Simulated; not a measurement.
# The 3-layer 1T-SnS2 (AA) between two gates, part 3 of 3

How do the bands of the 3-layer 1T-SnS2 (AA) follow a displacement field between two gates?

Plane-wave DFT, PBE-D3(BJ), built-in PAW (set soft_1); PAW set soft_1 (the session's first sound run).

So far, gap along the path (eV): step 3 (gated layer, displacement field 0) 1.46; step 4 (displacement field 0.905 V/nm) 1.41; step 5 (displacement field 1.81 V/nm) 1.30; step 6 (displacement field 2.71 V/nm) 1.15; step 7 (displacement field 3.62 V/nm) 1.00.

## (8) Gated layer, displacement field -1.81 V/nm

File input.yaml:

```yaml
crystal:
  lattice:
    - [3.6679596509, 0.0, 0.0]
    - [-1.8339798255, 3.1765462378, 0.0]
    - [0.0, 0.0, 55.9920994653]
  atoms:
    - { symbol: S, position: [0.6666666667, 0.3333333333, 0.3696950141] }
    - { symbol: Sn, position: [0.0, 0.0, 0.3961693014] }
    - { symbol: S, position: [0.3333333333, 0.6666666667, 0.4226006028] }
    - { symbol: S, position: [0.6666666667, 0.3333333333, 0.4735836325] }
    - { symbol: Sn, position: [0.0, 0.0, 0.5] }
    - { symbol: S, position: [0.3333333333, 0.6666666667, 0.5264163675] }
    - { symbol: S, position: [0.6666666667, 0.3333333333, 0.5773993972] }
    - { symbol: Sn, position: [0.0, 0.0, 0.6038306986] }
    - { symbol: S, position: [0.3333333333, 0.6666666667, 0.6303049859] }
  periodic: [true, true, false]
  symmetry: { detect: true }
kpoints:
  mp_grid: { grid: [24, 24, 1] }
  band_path:
    path: [[0, 0, 0], [0.5, 0, 0], [0.33333333, 0.33333333, 0], [0, 0, 0]]
    npoints: 16
hamiltonian:
  xc: pbe
  dispersion: d3bj
  pseudopotentials: { kind: paw, paw: { folder: soft_1 } }
scf:
  occupations: { method: fermi_dirac, width: 0.02585 }
  convergence: { dr2_threshold: 1.0e-10 }
output:
  forces: true
  eigenvalues: true
  dos: { projected: true, e_range: [-3, 3], de: 0.01 }
  write_potential: true
  write_density: true
  volumetric_format: npy
  elf: true
external_charges:
  - { charge: 0, barrier: 10, axis: 3, height: 38.792, sigma: 0.25 }
  - { charge: 0.011651, axis: 3, height: 40.292, sigma: 0.5 }
  - { charge: 0, barrier: 10, axis: 3, height: 17.2, sigma: 0.25 }
  - { charge: -0.011651, axis: 3, height: 15.7, sigma: 0.5 }
```

On the command line:

```
$ dft run input.yaml --threads 4 --pin off --max-ram 8192MiB --backend cpu --events-out ev --progress --plain --runs-dir out
```

Numbers of over 12 decimals in the logs are rounded to 6 here.

The program printed:

```text
[...]
Crystal: 9 atoms, lattice volume = 652.389 Å³
Basis set: ecut = 420 eV, 12715 PW (Γ), exchange–correlation on 50×50×750 points (8 copies of the dense FFT grid, shifted against one another)
Bands: 48, of which v1, the nominal top of the filled ones, is band 39 counted from 1 (38 counted from 0)
Symmetry: 6 space group operations
k-points: 61 of 576 (time reversal used)
[...]
--- Band table (eV; the first three rows and the last of 61) ---
  k-point 0: bands = [... 35 lower, -6.8951, -6.8423, -6.7059, -6.7059, -4.6541, -4.1654, -3.7057, -3.0787, ... 5 higher]
  k-point 1: bands = [... 35 lower, -6.8698, -6.8217, -6.7634, -6.6789, -4.5345, -4.0912, -3.6795, -2.9654, ... 5 higher]
  k-point 2: bands = [... 35 lower, -6.9769, -6.8282, -6.7433, -6.6354, -4.2654, -3.9316, -3.6383, -2.6847, ... 5 higher]
  k-point 60: bands = [... 35 lower, -7.4344, -7.4178, -7.0153, -6.9791, -4.5561, -4.1346, -3.7096, -1.1492, ... 5 higher]
[key lines of the parts left out:]
SCF converged after 17 iterations
Free energy (F): -23491.173777 eV
Fermi energy:    -5.932800 eV
```

The job ended after 2.3 min (4 threads of Arm Neoverse V1, shared host; peak memory 2 GiB; 9.2 min of CPU time).

The density of states has structure finer than the step of the table below, so its rows give means over 0.2 eV, whole bins alone (the curve runs from -3 to 2.62 eV). Peaks (eV: height): -1.59: 14.7, -1.48: 13.2, -1.42: 16.5, -1.39: 21.1, -1.14: 17.0, -0.98: 28.0, -0.70: 14.8.

Density of states against energy, zero at the Fermi level of the run, which the smearing sets inside the gap; means over each step:

energy (eV), density of states (states/eV a cell) and a bar:
```
     -2.8        6.6 ##############
     -2.6        6.3 #############
     -2.4        4.8 ##########
     -2.2        5.0 ##########
     -2.0        5.5 ###########
     -1.8        7.9 ################
     -1.6        8.5 ##################
     -1.4       12.8 ###########################
     -1.2       10.6 ######################
     -1.0       14.5 ##############################
     -0.8        7.0 ##############
     -0.6        0.9 ##
     -0.4        0.0 
     -0.2        0.0 
      0.0        0.0 
      0.2        0.0 
      0.4        0.0 
      0.6        0.3 #
      0.8        1.0 ##
      1.0        2.0 ####
      1.2        2.8 ######
      1.4        4.7 ##########
      1.6        4.3 #########
      1.8        5.7 ############
      2.0        4.8 ##########
      2.2        3.3 #######
      2.4        1.1 ##
```

The gap, the smaller of path and mesh, is 1.296 eV.

## (9) The series together

This step: plane-wave DFT, PBE-D3(BJ), built-in PAW (set soft_1); response to a displacement field between two gates; PAW set soft_1.

The potential behind each gate is read from every run and counted from the uncharged case.

This step gave:

```
electrostatic distance between the gates : 9.926 Å
geometric distance between the gates     : 24.59 Å
```

Electron's potential behind the upper gate less behind the lower, less the value without field. Table of step of the electron's potential energy between the gates by displacement field D/eps0:

| displacement field D/eps0 (V/nm) | step of the electron's potential energy between the gates (eV) |
| --- | --- |
| -1.81 | -1.80 |
| 0.00 | 0 |
| 0.90 | 0.899 |
| 1.81 | 1.80 |
| 2.71 | 2.69 |
| 3.62 | 3.59 |

The smaller of the gaps on the path and on the k-mesh, counted as 0 under 0.03 eV. The gap by displacement field D/eps0:

| displacement field D/eps0 (V/nm) | gap (eV) |
| --- | --- |
| -1.81 | 1.30 |
| 0.00 | 1.46 |
| 0.90 | 1.41 |
| 1.81 | 1.30 |
| 2.71 | 1.15 |
| 3.62 | 1.00 |

By hand: 3.62 V/nm over the 24.59 Å between the sheets would give 8.90 V in vacuum; the run has 3.59 V, as over 9.92 Å.

## (10) The same run with other settings

This step: plane-wave DFT, PBE-D3(BJ), built-in PAW (set soft_1).

A run with a changed input: it repeats the earlier run at 0.905 V/nm with scf.occupations.method from fermi_dirac to methfessel_paxton, scf.occupations.width from 0.02585 to 0.3, accuracy to high and scf.lower_state_search to light.

input.yaml, the sections that differ from step 8:

```yaml
scf:
  occupations: { method: methfessel_paxton, width: 0.3 }
  convergence: { dr2_threshold: 1.0e-10 }
  lower_state_search: light
output:
  forces: true
  eigenvalues: true
  write_potential: true
  write_density: true
  volumetric_format: npy
external_charges:
  - { charge: 0, barrier: 10, axis: 3, height: 38.792, sigma: 0.25 }
  - { charge: -0.005826, axis: 3, height: 40.292, sigma: 0.5 }
  - { charge: 0, barrier: 10, axis: 3, height: 17.2, sigma: 0.25 }
  - { charge: 0.005826, axis: 3, height: 15.7, sigma: 0.5 }
accuracy: high
# crystal, kpoints, hamiltonian: as in step 8
```

The program printed:

```text
[...]
Crystal: 9 atoms, lattice volume = 652.389 Å³
Basis set: ecut = 420 eV, 12715 PW (Γ), exchange–correlation on 60×60×864 points (8 copies of the dense FFT grid, shifted against one another)
Bands: 48, of which v1, the nominal top of the filled ones, is band 39 counted from 1 (38 counted from 0)
Symmetry: 6 space group operations
k-points: 61 of 576 (time reversal used)
[...]
SCF iter   1: F=—  HF=-23492.704072 eV  |F-HF|=—  |Δ(HF+E_count)|=         —  Δρ=2.27e-2  dr2=5.37e0  ethr=3.10e-3  ⟨swp⟩=18.5  Hψ=24205  notcnv=0
[...]
SCF iter  16: F=-23491.181138 eV  HF=-23491.181138 eV  |F-HF|=1.24e-10  |Δ(HF+E_count)|=  3.93e-10  S|Δr|=    0.00e0  Δρ=7.60e-8  dr2=4.19e-11  ethr=1.00e-12  ⟨swp⟩=31.6  Hψ=33354  notcnv=0
WARN: on these k-points the computed levels leave a gap of 1.4034 eV at the electron count, 4.7 widths of the methfessel_paxton smearing (0.3000 eV); against the step filling of these same bands (every level under the gap full, every level over it empty) smearing changes F+E_penalty+E_count by +0.046 meV and its σ→0 estimate by -0.113 meV; at least one of the two is larger in size than the energy tolerance (0.100 meV [...]
SCF 1 converged in 16 iterations: F = -23491.181138 eV  dr2 = 4.19e-11
[...]
SCF converged after 16 iterations
Stability not checked: this state was not tested for a lower state beside it, because cold or Methfessel-Paxton smearing, or corrected tetrahedra, fill the levels in a way that the test cannot read (fill_not_monotonic; see scf.lower_state_search)
Free energy (F): -23491.181138 eV
[...]
Internal energy: -23491.181776 eV  (E = F + TS)
E sigma→0 (E₀):  -23491.181298 eV
Entropy (-TS):   0.000637 eV (0.071 meV/atom)
Fermi energy:    -5.880437 eV
Step filling:    the computed levels leave a gap of 1.4034 eV = 4.7 smearing widths at the electron count; against every level under it full and every level over it empty, smearing changes F+E_penalty+E_count by +0.046 meV and its σ→0 estimate by -0.113 meV
[...]
--- Forces (eV/Å), atoms and charges each counted from 1 ---
  atom   1  S      0.00000000     0.00000000    -0.01255897
  atom   2  Sn     0.00000000    -0.00000000     0.03080491
  atom   3  S     -0.00000000    -0.00000000    -0.01380690
  atom   4  S      0.00000000     0.00000000    -0.01309743
  atom   5  Sn     0.00000000    -0.00000000     0.02688413
  atom   6  S     -0.00000000    -0.00000000    -0.01374505
  atom   7  S      0.00000000     0.00000000    -0.01356964
  atom   8  Sn    -0.00000000     0.00000000     0.02825835
  atom   9  S     -0.00000000    -0.00000000    -0.01866179
  external charge   1     0.00000000     0.00000000     0.00418671
  external charge   2     0.00000000     0.00000000    -0.00026366
  external charge   3     0.00000000     0.00000000    -0.00469349
  external charge   4     0.00000000     0.00000000     0.00026347
  max |Σ_I F_I| component, the external charges' with the atoms': 6.12e-7 eV/Å
--- Band table (eV; the first three rows and the last of 61) ---
  k-point 0: bands = [... 35 lower, -6.8890, -6.8530, -6.7766, -6.7766, -4.6307, -4.1689, -3.7213, -3.0051, ... 5 higher]
  k-point 1: bands = [... 35 lower, -6.8624, -6.8619, -6.8026, -6.7492, -4.5084, -4.0952, -3.6973, -2.8919, ... 5 higher]
  k-point 2: bands = [... 35 lower, -6.9141, -6.8195, -6.7564, -6.7041, -4.2305, -3.9358, -3.6647, -2.6121, ... 5 higher]
  k-point 60: bands = [... 35 lower, -7.4262, -7.4178, -7.0282, -7.0092, -4.5333, -4.1312, -3.7316, -1.1193, ... 5 higher]
```

Run time: 2.1 min. Hardware: 4 threads; peak memory 1.9 GiB; 8.5 min of CPU time.

```
                                                                                quantity  this run  earlier run  difference
                                                                 gap along the path (eV)     1.403        1.405     -0.0024
                                                 smallest direct gap along the path (eV)     1.642        1.646     -0.0032
potential beyond the upper barrier and gate, less the barrier, from the Fermi level (eV)     6.332        6.368      -0.036
```

What moves beyond 0.01 in its unit (for the dipole 0.5 % and 5e-5 e·Å): potential beyond the upper barrier and gate, less the barrier, from the Fermi level (-0.0358 eV).

The change shows in the results, which are not taken further.

## (11) The same run with other settings: accuracy = "medium" and scf.occupations.width = 0.025

Another changed input: it repeats the earlier run at 0.905 V/nm with accuracy to medium and scf.occupations.width from 0.02585 to 0.025.

input.yaml: that of step 10 with these lines changed.

```diff
@@ -27,5 +27,4 @@
 scf:
-  occupations: { method: methfessel_paxton, width: 0.3 }
+  occupations: { method: fermi_dirac, width: 0.025 }
   convergence: { dr2_threshold: 1.0e-10 }
-  lower_state_search: light
 output:
@@ -41,2 +40,2 @@
   - { charge: 0.005826, axis: 3, height: 15.7, sigma: 0.5 }
-accuracy: high
+accuracy: medium
```

The program printed:

```text
[...]
Crystal: 9 atoms, lattice volume = 652.389 Å³
Basis set: ecut = 420 eV, 12715 PW (Γ), exchange–correlation on 50×50×750 points (8 copies of the dense FFT grid, shifted against one another)
Bands: 48, of which v1, the nominal top of the filled ones, is band 39 counted from 1 (38 counted from 0)
Symmetry: 6 space group operations
k-points: 61 of 576 (time reversal used)
[...]
SCF iter   1: F=—  HF=-23492.705525 eV  |F-HF|=—  |Δ(HF+E_count)|=         —  Δρ=2.27e-2  dr2=5.34e0  ethr=3.10e-3  ⟨swp⟩=18.1  Hψ=24696  notcnv=0  defer=1
[...]
SCF iter  17: F=-23491.181184 eV  HF=-23491.181184 eV  |F-HF|=1.96e-10  |Δ(HF+E_count)|=  1.09e-10  Δρ=3.41e-8  dr2=3.03e-11  ethr=1.00e-12  ⟨swp⟩=30.0  Hψ=30045  notcnv=0
SCF 1 converged in 17 iterations: F = -23491.181184 eV  dr2 = 3.03e-11
[...]
WARN: The input density's exchange-correlation potential varies sharply where the density is thin. Do not read a vacuum level from v_tot or v_xc, or from such a field of the output density. On a cell that repeats whose density bears no net charge and no dipole along the vacuum's axis use v_es (v_loc + v_h of the components); under efield.dipole_correction with no amplitude use v_es + v_field, which holds any external [...]
SCF converged after 17 iterations
Free energy (F): -23491.181184 eV
[...]
Internal energy: -23491.181184 eV  (E = F + TS)
E sigma→0 (E₀):  -23491.181184 eV
Fermi energy:    -5.919539 eV
[...]
--- Forces (eV/Å), atoms and charges each counted from 1 ---
  atom   1  S      0.00000000     0.00000000    -0.01249533
  atom   2  Sn     0.00000000    -0.00000000     0.03031607
  atom   3  S      0.00000000    -0.00000000    -0.01336028
  atom   4  S      0.00000000     0.00000000    -0.01278030
  atom   5  Sn     0.00000000    -0.00000000     0.02606139
  atom   6  S     -0.00000000    -0.00000000    -0.01317898
  atom   7  S      0.00000000     0.00000000    -0.01360378
  atom   8  Sn    -0.00000000     0.00000000     0.02792469
  atom   9  S     -0.00000000    -0.00000000    -0.01837685
  external charge   1     0.00000000     0.00000000     0.00418676
  external charge   2     0.00000000     0.00000000    -0.00026366
  external charge   3     0.00000000     0.00000000    -0.00469325
  external charge   4     0.00000000     0.00000000     0.00026347
  max |Σ_I F_I| component, the external charges' with the atoms': 5.79e-8 eV/Å
--- Band table (eV; the first three rows and the last of 61) ---
  k-point 0: bands = [... 35 lower, -6.8889, -6.8535, -6.7788, -6.7788, -4.6304, -4.1691, -3.7219, -3.0031, ... 5 higher]
  k-point 1: bands = [... 35 lower, -6.8636, -6.8623, -6.8034, -6.7513, -4.5081, -4.0954, -3.6979, -2.8899, ... 5 higher]
  k-point 2: bands = [... 35 lower, -6.9128, -6.8193, -6.7570, -6.7062, -4.2300, -3.9360, -3.6655, -2.6101, ... 5 higher]
  k-point 60: bands = [... 35 lower, -7.4261, -7.4179, -7.0287, -7.0101, -4.5331, -4.1312, -3.7323, -1.1189, ... 5 higher]
```

Wall time 2.3 min (4 threads); peak memory 1.8 GiB; 9.1 min of CPU time.

This step gave:

```yaml
gap_on_the_k_mesh: 1.406 eV
gap_along_the_path: 1.405 eV
smallest_direct_gap_along_the_path: 1.646 eV
gap_the_smaller_of_path_and_mesh: 1.405 eV
potential_beyond_the_upper_barrier_and_gate_less_the_barrier_from_the_fermi_level: 6.369 eV
```

Electronic bands along the path, in eV, zero at the Fermi level of the run, which the smearing sets inside the gap:

```
  point  band 36  band 37  band 38  band 39  band 40  band 41  band 42  band 43
      Γ    -0.97    -0.93    -0.86    -0.86     1.29     1.75     2.20     2.92
halfway    -1.08    -0.94    -0.88    -0.80     1.48     1.74     1.97     3.96
      M    -1.30    -1.28    -1.13    -0.97     0.68     0.78     0.95     3.78
halfway    -1.54    -1.41    -1.19    -1.04     1.37     1.50     1.62     4.61
      K    -1.51    -1.50    -1.11    -1.09     1.39     1.79     2.19     4.80
halfway    -1.58    -1.32    -0.96    -0.79     1.94     1.99     2.10     4.62
      Γ    -0.97    -0.93    -0.86    -0.86     1.29     1.75     2.20     2.92
```

```csv
quantity,this run,earlier run,difference
gap along the path (eV),1.405,1.405,0
smallest direct gap along the path (eV),1.646,1.646,-2.2e-16
gap on the k-mesh (eV),1.406,1.406,8.0e-8
"potential beyond the upper barrier and gate, less the barrier, from the Fermi level (eV)",6.369,6.368,9.0e-4
```

Nothing in the table moves by 0.01 in its unit.

## (12) What came out

```
gap with uncharged gates                 : 1.46 eV
electrostatic distance between the gates : 9.93 Å
geometric distance between the gates     : 24.6 Å
gap at 3.62 V/nm                         : 1.00 eV
```

The gap goes from 1.46 to 1.00 eV at 3.6 V/nm. The layers screen the field: the voltage is that of a vacuum gap 14.7 Å narrower than the real distance. The gates are charged sheets behind model barriers, not atoms. Gaps are the smaller of those on the path and on the mesh; band edges between these points would make them smaller still. Atoms moved by up to 1.6 Å in the relaxation, so the end structure is to be read from its coordinates and not from the name. Spin-orbit coupling is left out, which matters for the bands of elements this heavy.

[Logs are printed without paths, hosts, clocks, repeated set-up lines and the standing remarks that a program may print on its own settings, such as how far it seeks lower states.]

[Hosts, paths, dates, database ids (printed as entryN), source tags and the programs' standing remarks are cut or masked in the printed files.]

[Maps of the electrostatic potential energy from the program leave out the sawtooth potential of an applied field or a dipole correction, so their vacuum need not be flat; planar profiles and work functions include it.]

[The density of states shown here was stored with 400 of the rows of the run's finer table, so its peaks can read low, often by over a quarter, or be missed, and its means over a window can be off by a tenth or more.]
